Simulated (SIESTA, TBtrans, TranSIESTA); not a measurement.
# Transport through Al(111) with the stacking steps - -, part 3 of 3

A study of how the conductance of Al(111) with the stacking steps - - changes with the level of theory. The current runs along the third cell vector; the first and last atoms are layers of the leads.

SIESTA 5.4.2, TranSIESTA 5.4.2 and TBtrans 5.4.2; PBE, numerical atomic orbitals (DZP), PseudoDojo norm-conserving files converted to PSML; other levels are named step by step (the session's first sound run).

So far, transmission at the Fermi level: step 4 (transmission at zero bias, case PBE, DZP) 1.17; step 6 (case basis SZP) 1.17; step 8 (case basis TZP) 1.18. Also open channels of the lead: 1.30 in steps 4, 6 and 8.

**10. T(E) at 0 V, case basis SZ**

This step: PBE, numerical atomic orbitals (SZ), PseudoDojo norm-conserving files converted to PSML; open system by non-equilibrium Green functions (TBtrans 5.4.2).

File TBT.fdf:

```
TS.Voltage 0 eV
%block TBT.k
  18 0 0 0.0
  0 18 0 0.0
  0 0 1 0.0
%endblock TBT.k
%block TBT.Contour.line
  from -1.02 eV to 1.02 eV
  delta 0.04 eV
  method mid-rule
%endblock TBT.Contour.line
TBT.T.Bulk true
TBT.DOS.Gf true
TBT.T.Eig 0
TBT.Elecs.Eta 0.0001 eV
%include DEV.fdf
```

The run is started by

```
OMP_NUM_THREADS=1 mpirun -n 4 tbtrans TBT.fdf > sz.tbt0.out
```

Log:

```text
[set-up: chosen lines alone; mixer, timer, moment and ruler lines and repeats of a warning are left out throughout]
                           *  WELCOME TO TBtrans  *
reinit: Reading from file TBT.fdf
reinit: System Label: DEV
tbt: Number of transport k-points = 164
tbt: Electronic temperature (reference)             =  300.0000 K
tbt: No applied bias
tbt:           >> Electrodes <<
tbt: >> Left
tbt:   Chemical shift                               =    0.000000 eV
tbt:   Electronic temperature                       =  300.000000 K
[...]
Overlap          :  S(11,1959)|@R=2 =   0.00
 Right principal cell is extending out with 54 elements:
    Atom 1 connects with atom 3
    Orbital 3 connects with orbital 11
    Hamiltonian value: |H(3,3023)|@R=-2 =  0.399E-07 eV
    Overlap          :  S(3,3023)|@R=-2 =   0.00
Region (10): [A]-device
  [ 4 -- 13 ]
  [ 1 -- 3 ]
  [ 4 -- 7 ]
  [ 14 -- 16 ]
  [ 10 -- 13 ]
Region (3): [TRI] device region
tbt: [memory] sum of electrode and sparse: 1.232 MB
tbt: Estimated file size of DEV.TBT.nc: 2.147 MB
[...]
Currents (ensure entire Fermi function window):
Left -> Right, V [V] / I [A]:  0.00000     V /  0.00000     A
Left -> Right, V [V] / P [W]:  0.00000     V /  0.00000     W
```

It took 3 s on 4 MPI ranks of Arm Neoverse V2, shared host; peak memory 0.2 GiB.

One spin. Transmission against energy, zero at the Fermi level:

```tsv
energy (eV)	transmission
-1.000	0.922
-0.920	0.985
-0.800	1.01
-0.720	1.00
-0.600	0.985
-0.520	0.995
-0.440	0.996
-0.320	1.03
-0.240	1.05
-0.160	1.05
-0.040	1.08
0.000	1.08
0.040	1.08
0.160	1.10
0.240	1.10
0.320	1.13
0.440	1.21
0.520	1.22
0.560	1.23
0.600	1.22
0.720	1.22
0.800	1.21
0.920	1.20
1.000	1.22
```

The conductance is 1.08 G0, 8.3 % under that of the case PBE, DZP. Per area that is a resistance of 8.4e-4 Ω µm², or 0.154 fΩ m² once the contact resistance of the lead's 1.326 channels (thermal mean) is taken off.

**11. Self-consistent junction, 0 V, case periodic cell**

This step: PBE, numerical atomic orbitals (DZP), PseudoDojo norm-conserving files converted to PSML; periodic run of the junction (SIESTA 5.4.2).

Changed here: periodic cell. A periodic run needs no contour and no self-energies in its cycle; at zero bias it agrees with the open one where the leads screen well.

File DEV.fdf:

```
SystemLabel DEV
NumberOfAtoms 16
NumberOfSpecies 1
%block ChemicalSpeciesLabel
  1 13 Al
%endblock ChemicalSpeciesLabel
LatticeConstant 1.0 Ang
%block LatticeVectors
  2.856711 0.000000 0.000000
  1.428356 2.473985 0.000000
  0.000000 0.000000 37.319921
%endblock LatticeVectors
AtomicCoordinatesFormat Ang
%block AtomicCoordinatesAndAtomicSpecies
  0.000000 0.000000 1.166248 1
  1.428356 0.824662 3.498743 1
  2.856711 1.649323 5.831238 1
  0.000000 0.000000 8.163733 1
  1.428356 0.824662 10.496228 1
  2.856711 1.649323 12.828723 1
  1.428356 0.824662 15.161218 1
  0.000000 0.000000 17.493713 1
  1.428356 0.824662 19.826208 1
  2.856711 1.649323 22.158703 1
  0.000000 0.000000 24.491198 1
  1.428356 0.824662 26.823694 1
  2.856711 1.649323 29.156189 1
  0.000000 0.000000 31.488684 1
  1.428356 0.824662 33.821179 1
  2.856711 1.649323 36.153674 1
%endblock AtomicCoordinatesAndAtomicSpecies
XC.Functional GGA
XC.Authors PBE
PAO.BasisSize DZP
PAO.EnergyShift 0.01 Ry
PAO.SplitNorm 0.15
Mesh.Cutoff 250 Ry
ElectronicTemperature 300 K
Spin non-polarized
MaxSCFIterations 200
SCF.MustConverge true
SCF.DM.Tolerance 0.0001
SCF.H.Tolerance 0.001 eV
SCF.Mixer.Method Pulay
SCF.Mixer.Weight 0.05
SCF.Mixer.History 10
WriteMullikenPop 1
%block kgrid.MonkhorstPack
  10 0 0 0.0
  0 10 0 0.0
  0 0 2 0.0
%endblock kgrid.MonkhorstPack
%block TS.Elecs
  Left
  Right
%endblock TS.Elecs
%block TS.Elec.Left
  HS ELEC.TSHS
  DM-init bulk
  chemical-potential Left
  semi-inf-direction -A3
  electrode-position 1
  bulk true
  Eta 0.0001 eV
  Out-of-core true
  tbt.Out-of-core false
%endblock TS.Elec.Left
%block TS.Elec.Right
  HS ELEC.TSHS
  DM-init bulk
  chemical-potential Right
  semi-inf-direction +A3
  electrode-position end -1
  bulk true
  Eta 0.0001 eV
  Out-of-core true
  tbt.Out-of-core false
%endblock TS.Elec.Right
%block TS.ChemPots
  Left
  Right
%endblock TS.ChemPots
%block TS.ChemPot.Left
  mu V/2
  contour.eq
    begin
      C-Left
      T-Left
    end
%endblock TS.ChemPot.Left
%block TS.Contour.C-Left
  part circle
  from -30.0 eV + V/2 to -10 kT + V/2
  points 25
  method g-legendre
%endblock TS.Contour.C-Left
%block TS.Contour.T-Left
  part tail
  from prev to inf
  points 10
  method g-fermi
%endblock TS.Contour.T-Left
%block TS.ChemPot.Right
  mu -V/2
  contour.eq
    begin
      C-Right
      T-Right
    end
%endblock TS.ChemPot.Right
%block TS.Contour.C-Right
  part circle
  from -30.0 eV - V/2 to -10 kT - V/2
  points 25
  method g-legendre
%endblock TS.Contour.C-Right
%block TS.Contour.T-Right
  part tail
  from prev to inf
  points 10
  method g-fermi
%endblock TS.Contour.T-Right
TS.Elecs.Neglect.Principal true
TS.Contours.Eq.Pole 2.5 eV
%block TS.Contours.nEq
  neq
%endblock TS.Contours.nEq
%block TS.Contour.nEq.neq
  part line
  from -|V|/2 - 5 kT to |V|/2 + 5 kT
  delta 0.02 eV
  method mid-rule
%endblock TS.Contour.nEq.neq
Diag.ParallelOverK true
SaveElectrostaticPotential true
DM.UseSaveDM true
SolutionMethod diagon
TS.HS.Save true
```

The run is started by

```
OMP_NUM_THREADS=1 mpirun -n 4 siesta DEV.fdf > periodic.scf0.out
```

Log:

```text
[...]
initatomlists: Number of atoms, orbitals, and projectors:     16   208   288
siesta: k-grid: Number of k-points = 116
Attempting to read DM from file... Failed...
InitMesh: MESH = 24 x 24 x 360 = 207360
[...]
iscf     Eharris(eV)        E_KS(eV)     FreeEng(eV)     dDmax    Ef(eV) dHmax(eV)
[...]
scf:   13    -1007.570860    -1007.570854    -1007.590469  0.000049 -4.577190  0.006233
   scf:   14    -1007.570855    -1007.570855    -1007.590470  0.000009 -4.577204  0.001260
   scf:   15    -1007.570856    -1007.570856    -1007.590470  0.000019 -4.577233  0.001147
   scf:   16    -1007.570857    -1007.570856    -1007.590470  0.000015 -4.577246  0.000433
[...]
SCF Convergence by DM+H criterion
max |DM_out - DM_in|         :     0.0000154088
max |H_out - H_in|      (eV) :     0.0004329179
SCF cycle converged after 16 iterations
siesta:         Total =   -1007.570856
siesta:         Fermi =      -4.577246
Job completed
```

Elapsed: 51 s, on 4 MPI ranks; peak memory 1.1 GiB.

Counted from each run's Fermi level, the end layer's on-site energies lie 0.0040 eV from those of the bulk electrode, a small step on average.

**12. Transmission at zero bias, case periodic cell**

This step: PBE, numerical atomic orbitals (DZP), PseudoDojo norm-conserving files converted to PSML; Hamiltonian of the periodic cell between leads' self-energies (TBtrans 5.4.2).

TBT.fdf: that of step 10 with these lines changed.

```diff
@@ -1,2 +1,3 @@
 TS.Voltage 0 eV
+TBT.HS DEV.TSHS
 %block TBT.k
```

The run is started by

```
OMP_NUM_THREADS=1 mpirun -n 4 tbtrans TBT.fdf > periodic.tbt0.out
```

Log:

```text
[set-up: chosen lines alone; mixer, timer, moment and ruler lines and repeats of a warning are left out throughout]
                           *  WELCOME TO TBtrans  *
reinit: Reading from file TBT.fdf
reinit: System Label: DEV
tbt: Number of transport k-points = 164
tbt: Electronic temperature (reference)             =  300.0000 K
tbt: No applied bias
tbt:           >> Electrodes <<
tbt: >> Left
tbt:   Chemical shift                               =    0.000000 eV
tbt:   Electronic temperature                       =  300.000000 K
[...]
Overlap          :  S(37,6368)|@R=2 =   0.00
 Right principal cell is extending out with 384 elements:
    Atom 1 connects with atom 3
    Orbital 11 connects with orbital 37
    Hamiltonian value: |H(11,9826)|@R=-2 =  0.108E-06 eV
    Overlap          :  S(11,9826)|@R=-2 =   0.00
Region (10): [A]-device
  [ 4 -- 13 ]
  [ 1 -- 3 ]
  [ 4 -- 7 ]
  [ 14 -- 16 ]
  [ 10 -- 13 ]
Region (3): [TRI] device region
tbt: [memory] sum of electrode and sparse: 11.488 MB
tbt: Estimated file size of DEV.TBT.nc: 6.743 MB
[...]
Currents (ensure entire Fermi function window):
Left -> Right, V [V] / I [A]:  0.00000     V /  0.00000     A
Left -> Right, V [V] / P [W]:  0.00000     V /  0.00000     W
```

It took 24 s on 4 MPI ranks; peak memory 0.24 GiB.

One spin. Table of transmission by energy, zero at the Fermi level:

```tsv
energy (eV)	transmission
-1.000	1.06
-0.960	1.06
-0.880	1.07
-0.840	1.09
-0.800	1.11
-0.720	1.13
-0.680	1.12
-0.640	1.08
-0.560	1.08
-0.520	1.07
-0.440	1.09
-0.400	1.10
-0.360	1.09
-0.280	1.10
-0.240	1.10
-0.200	1.10
-0.120	1.17
-0.080	1.19
-0.040	1.19
0.000	1.17
0.040	1.17
0.080	1.19
0.120	1.21
0.200	1.21
0.240	1.21
0.280	1.24
0.360	1.26
0.400	1.25
0.440	1.28
0.520	1.32
0.560	1.33
0.640	1.31
0.680	1.31
0.720	1.27
0.800	1.30
0.840	1.32
0.880	1.34
0.960	1.33
1.000	1.33
```

The conductance is 1.18 G0, within 0.5 % of that of the case PBE, DZP. Per area that is a resistance of 7.7e-4 Ω µm², or 0.0879 fΩ m² once the contact resistance of the lead's 1.330 channels (thermal mean) is taken off.

**13. The ladder of levels**

This step: transmission of one junction over levels of basis, functional and code, with cost (SIESTA post-processed).

The levels are set side by side. They share one geometry, unless a row names other leads, so they differ by the settings that each row names.

Times from shared hosts. Ladder, by row:

```tsv
level	program	T at E_F, sum over listed spins	conductance (G0)	r.m.s. of T(E) from the first row	core-minutes, all zero-bias steps
PBE, DZP	TBtrans	1.172	1.181	0	11.37
basis SZP	TBtrans	1.166	1.174	0.01355	4.74
basis TZP	TBtrans	1.176	1.188	0.0151	21.4
basis SZ	TBtrans	1.081	1.083	0.101	1.09
periodic cell	TBtrans	1.17	1.179	0.002388	5.58
```

1e-10 stands for smaller values and for energies where a level's lead has no channel. The transmission by energy, zero at the Fermi level:

```tsv
energy (eV)	PBE, DZP	basis SZP	basis TZP	basis SZ	periodic cell
-1.000	1.06	1.05	1.06	0.922	1.06
-0.840	1.09	1.09	1.09	1.01	1.09
-0.720	1.12	1.12	1.12	1.00	1.13
-0.560	1.08	1.07	1.08	0.998	1.08
-0.440	1.10	1.08	1.10	0.996	1.09
-0.280	1.10	1.05	1.13	1.04	1.10
-0.160	1.13	1.10	1.15	1.05	1.12
-0.040	1.20	1.18	1.20	1.08	1.19
0.000	1.17	1.17	1.18	1.08	1.17
0.160	1.20	1.20	1.22	1.10	1.20
0.280	1.24	1.22	1.25	1.12	1.24
0.440	1.28	1.28	1.30	1.21	1.28
0.560	1.33	1.33	1.34	1.23	1.33
0.720	1.27	1.30	1.28	1.22	1.27
0.840	1.32	1.30	1.35	1.20	1.32
0.880	1.34	1.34	1.36	1.20	1.34
1.000	1.33	1.33	1.33	1.22	1.33
```

**14. Self-consistent junction, 0 V: temperature = 1000**

This step: PBE, numerical atomic orbitals (DZP), PseudoDojo norm-conserving files converted to PSML; open system by non-equilibrium Green functions (TranSIESTA 5.4.2).

Changed here: temperature 1000 K. The electronic temperature smooths the filling and the contour's poles. The electrode was run again at this level first.

DEV.fdf: that of step 11 with these lines changed.

```diff
@@ -37,3 +37,3 @@
 Mesh.Cutoff 250 Ry
-ElectronicTemperature 300 K
+ElectronicTemperature 1000 K
 Spin non-polarized
@@ -41,4 +41,6 @@
 SCF.MustConverge true
-SCF.DM.Tolerance 0.0001
-SCF.H.Tolerance 0.001 eV
+SCF.DM.Tolerance 0.002
+SCF.H.Tolerance 0.03 eV
+TS.SCF.DM.Tolerance 0.0001
+TS.SCF.H.Tolerance 2.205e-04 Ry
 SCF.Mixer.Method Pulay
@@ -136,3 +138,5 @@
 DM.UseSaveDM true
-SolutionMethod diagon
-TS.HS.Save true
+SolutionMethod transiesta
+TS.Voltage 0 eV
+TS.SCF.dQ.Converge false
+TS.Contours.nEq.Eta 0.005 eV
```

The run is started by

```
OMP_NUM_THREADS=1 mpirun -n 4 siesta DEV.fdf > dzp.v0.scf0.out
```

Log:

```text
[...]
initatomlists: Number of atoms, orbitals, and projectors:     16   208   288
siesta: k-grid: Number of k-points = 116
ts: Voltage                                         =    0.0000 Volts
Attempting to read DM, EDM from TSDE file... Failed...
Attempting to read DM from file... Failed...
InitMesh: MESH = 24 x 24 x 360 = 207360
[...]
iscf     Eharris(eV)        E_KS(eV)     FreeEng(eV)     dDmax    Ef(eV) dHmax(eV)
[...]
ts-scf:   25    -1199.996695    -1199.996313    -1199.996313  0.000109 -4.872319  0.009868
[...]
ts-scf:   27    -1199.997367    -1199.997995    -1199.997995  0.000029 -4.872319  0.003075
ts-q:    29.032     8.034     0.969     8.034     0.965 -0.225E-03
ts-scf:   28    -1199.996593    -1199.997304    -1199.997304  0.000029 -4.872319  0.000270
[...]
SCF Convergence by DM+H criterion
max |DM_out - DM_in|         :     0.0000285150
max |H_out - H_in|      (eV) :     0.0002698497
     Q(TS) - Q(dev)          :    -0.0002247833
SCF cycle converged after 28 iterations
Total charge                  [Q]  :     47.99978
Excess charge                [dQ]  : -2.24783E-04
siesta:         Total =   -1007.489356
siesta:         Fermi =      -4.872319
Job completed
```

Run time: 2.1 min. Hardware: 4 MPI ranks; peak memory 1.1 GiB.

The open region is not held to a fixed charge; it ends 2.2e-4 electron under neutrality, which is small.

**15. T(E) at 0 V: temperature = 1000**

This step: PBE, numerical atomic orbitals (DZP), PseudoDojo norm-conserving files converted to PSML; open system by non-equilibrium Green functions (TBtrans 5.4.2).

TBT.fdf: that of step 12 with these lines changed.

```diff
@@ -1,3 +1,2 @@
 TS.Voltage 0 eV
-TBT.HS DEV.TSHS
 %block TBT.k
```

The run is started by

```
OMP_NUM_THREADS=1 mpirun -n 4 tbtrans TBT.fdf > dzp.v0.tbt0.out
```

Log:

```text
[set-up: chosen lines alone; mixer, timer, moment and ruler lines and repeats of a warning are left out throughout]
                           *  WELCOME TO TBtrans  *
reinit: Reading from file TBT.fdf
reinit: System Label: DEV
tbt: Number of transport k-points = 164
tbt: Electronic temperature (reference)             = 1000.0000 K
tbt: No applied bias
tbt:           >> Electrodes <<
tbt: >> Left
tbt:   Chemical shift                               =    0.000000 eV
tbt:   Electronic temperature                       = 1000.000000 K
[...]
Overlap          :  S(37,6368)|@R=2 =   0.00
 Right principal cell is extending out with 384 elements:
    Atom 1 connects with atom 3
    Orbital 11 connects with orbital 37
    Hamiltonian value: |H(11,9826)|@R=-2 =  0.108E-06 eV
    Overlap          :  S(11,9826)|@R=-2 =   0.00
Region (10): [A]-device
  [ 4 -- 13 ]
  [ 1 -- 3 ]
  [ 4 -- 7 ]
  [ 14 -- 16 ]
  [ 10 -- 13 ]
Region (3): [TRI] device region
tbt: [memory] sum of electrode and sparse: 11.488 MB
tbt: Estimated file size of DEV.TBT.nc: 6.743 MB
[...]
Currents (ensure entire Fermi function window):
Left -> Right, V [V] / I [A]:  0.00000     V /  0.00000     A
Left -> Right, V [V] / P [W]:  0.00000     V /  0.00000     W
```

Elapsed: 24 s, on 4 MPI ranks; peak memory 0.24 GiB.

One spin. Table of transmission by energy, zero at the Fermi level:

```tsv
energy (eV)	transmission
-1.000	1.06
-0.920	1.07
-0.880	1.07
-0.800	1.11
-0.720	1.12
-0.680	1.12
-0.640	1.08
-0.600	1.08
-0.520	1.08
-0.440	1.09
-0.400	1.10
-0.360	1.09
-0.320	1.08
-0.240	1.09
-0.160	1.10
-0.120	1.14
-0.040	1.20
0.000	1.20
0.040	1.17
0.120	1.21
0.160	1.20
0.240	1.21
0.320	1.25
0.360	1.26
0.440	1.28
0.520	1.32
0.560	1.33
0.600	1.33
0.640	1.31
0.720	1.31
0.800	1.30
0.880	1.33
0.920	1.34
1.000	1.33
```

The conductance is 1.17 G0, 0.73 % under that of the case PBE, DZP. Per area that is a resistance of 7.8e-4 Ω µm², or 0.101 fΩ m² once the contact resistance of the lead's 1.347 channels (thermal mean) is taken off.

**16. Outcome**

```
conductance, PBE, DZP           : 1.18 G₀
conductance, basis SZP          : 1.17 G₀
conductance, basis TZP          : 1.19 G₀
conductance, basis SZ           : 1.08 G₀
conductance, periodic cell      : 1.18 G₀
conductance, temperature 1000 K : 1.17 G₀
```

In words: The conductance is 1.18 G0 by PBE, DZP and spans 1.08 (basis SZ) to 1.19 G0 (basis TZP) over the 5 levels of the ladder counted here; side tests aren't counted. So the choice moves it by 9.7 %; the share of each level's own lead channels that is reflected runs from 11 to 18 %. In the case PBE, DZP the junction passes 89 % of what the lead's channels allow, close to ballistic. Among rungs that give a conductance the cost spans 1.1 to 21 core-minutes on shared hosts, where costs within about 30 % count as alike and the number of cycles enters too; among the ladder's rungs the cheapest within 10 % of the conductance by PBE, DZP is basis SZ, a match at the Fermi level that need not hold over the whole curve. The geometry stands as built, unrelaxed. The transverse mesh and the energy step were not refined, so the conductance is not shown to be converged. TranSIESTA warns that the electrodes have fewer than the 20 k-points along the current that it recommends. Of the session's 19 records, 5 are not shown: repeated electrode runs and relaxations, cycles of the same form as earlier ones, some side tests of settings, or summaries that rest on unsound runs.

[Logs are printed without paths, hosts, clocks, repeated set-up lines and the standing remarks that a program may print on its own settings, such as how far it seeks lower states.]

[Hosts, paths, dates, database ids (printed as entryN), source tags and the programs' standing remarks are cut or masked in the printed files.]

[The hand estimate by Mott's formula is printed only where it lies within 25 % of the full integral.]
